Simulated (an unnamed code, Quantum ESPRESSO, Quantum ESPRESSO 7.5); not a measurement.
**Band edges of 1T-TiSe2, 1 layer under strain**

How do the band edges of 1T-TiSe2, 1 layer move against the vacuum when the sheet is stretched?

Calculated with Quantum ESPRESSO 7.5; plane-wave DFT, PBE, GBRV ultrasoft pseudopotentials (geometry by the unnamed code with PAW datasets; geometry under PBE).

## 1. The structure

The cell holds 3 atoms: 2 Se and 1 Ti. Cell: a = 3.540 Å, b = 3.540 Å, c = 18.405 Å, α = 90.0°, β = 90.0°, γ = 120.0°. It derives from TiSe2. Vacuum lies along c.

## 2. Relaxation with the unnamed code

A relaxation in the unnamed code fixes the structure of this slab for the runs on it.

input.yaml reads:

```yaml
crystal:
  lattice:
    - [3.54, 0.0, 0.0]
    - [-1.77, 3.0657299294, 0.0]
    - [0.0, 0.0, 18.4049375912]
  atoms:
    - { symbol: Se, position: [0.6666666667, 0.3333333333, 0.4074993443] }
    - { symbol: Ti, position: [0.0, 0.0, 0.5] }
    - { symbol: Se, position: [0.3333333333, 0.6666666667, 0.5925006557] }
kpoints:
  mp_grid: { grid: [12, 12, 1] }
hamiltonian:
  xc: pbe
scf:
  occupations: { method: fermi_dirac, width: 0.05 }
  convergence: { dr2_threshold: 1.0e-08 }
efield:
  axis: 3
  dipole_correction: true
  ramp_position: 0.97
  ramp_width: 0.04
relax:
  f_tol: 0.01
  cell: { fix: [c, alpha, beta] }
output:
  write_potential: true
  write_density: true
  volumetric_format: npy
```

Run with:

```
$ dft run input.yaml --threads 2 --pin off --max-ram 4096MiB --backend cpu --events-out ev --progress --plain --runs-dir out
```

Planned after this: the script; running the series: PBEsol, GBRV ultrasoft; by hand. Settings of the main run: cutoff 40 Ry, smearing, fd smearing, smearing width 0.002 Ry, SCF threshold 1.00e-9, maxstep 100, strains (-0.03, -0.015, 0, 0.015, 0.03), filled 12, k 12, k2 12, gbrv-pbe-1.5 potentials, 12×12×1 k-mesh, assume isolated esm, esm bc bc1.

Before running: what should come out for the C11 + C12, heights clamped, PBE, GBRV ultrasoft?

The sheet's biaxial stiffness comes to 108 N/m (PBE, GBRV ultrasoft). The bands overlap at every strain: the sheet is a metal, and edges by band count are no gaps. Heights are clamped under strain, which makes a sheet with several atomic planes too stiff.

```
C11 + C12, heights clamped, PBE, GBRV ultrasoft    : 108 N/m
C11 + C12, heights clamped, PBEsol, GBRV ultrasoft : 101 N/m
```

Zero strain is the PBE cell; under PBEsol the energy is lowest near -2.1 %, so its stiffness is taken away from its own minimum. Semilocal gaps are too small. Spin-orbit coupling is left out; depending on the atoms that carry the levels of interest, it can split and shift them by tens to hundreds of meV.

Run times and hardware (TiSe2, k-mesh 12×12×1), on shared hosts:

| program | run | level | atoms | cutoff | hardware | wall time |
| --- | --- | --- | --- | --- | --- | --- |
| unnamed code | cell relaxation | PBE | 3 | 420 eV | 2 threads of Arm Neoverse V2 | 18 s |

[Logs are printed without paths, hosts, clocks, repeated set-up lines and the standing remarks that a program may print on its own settings, such as how far it seeks lower states.]

[Hosts, paths, dates, database ids (printed as entryN), source tags and the programs' standing remarks are cut or masked in the printed files.]

[Maps of the electrostatic potential energy from the unnamed code leave out the sawtooth potential of an applied field or a dipole correction, so their vacuum need not be flat; planar profiles and work functions include it.]
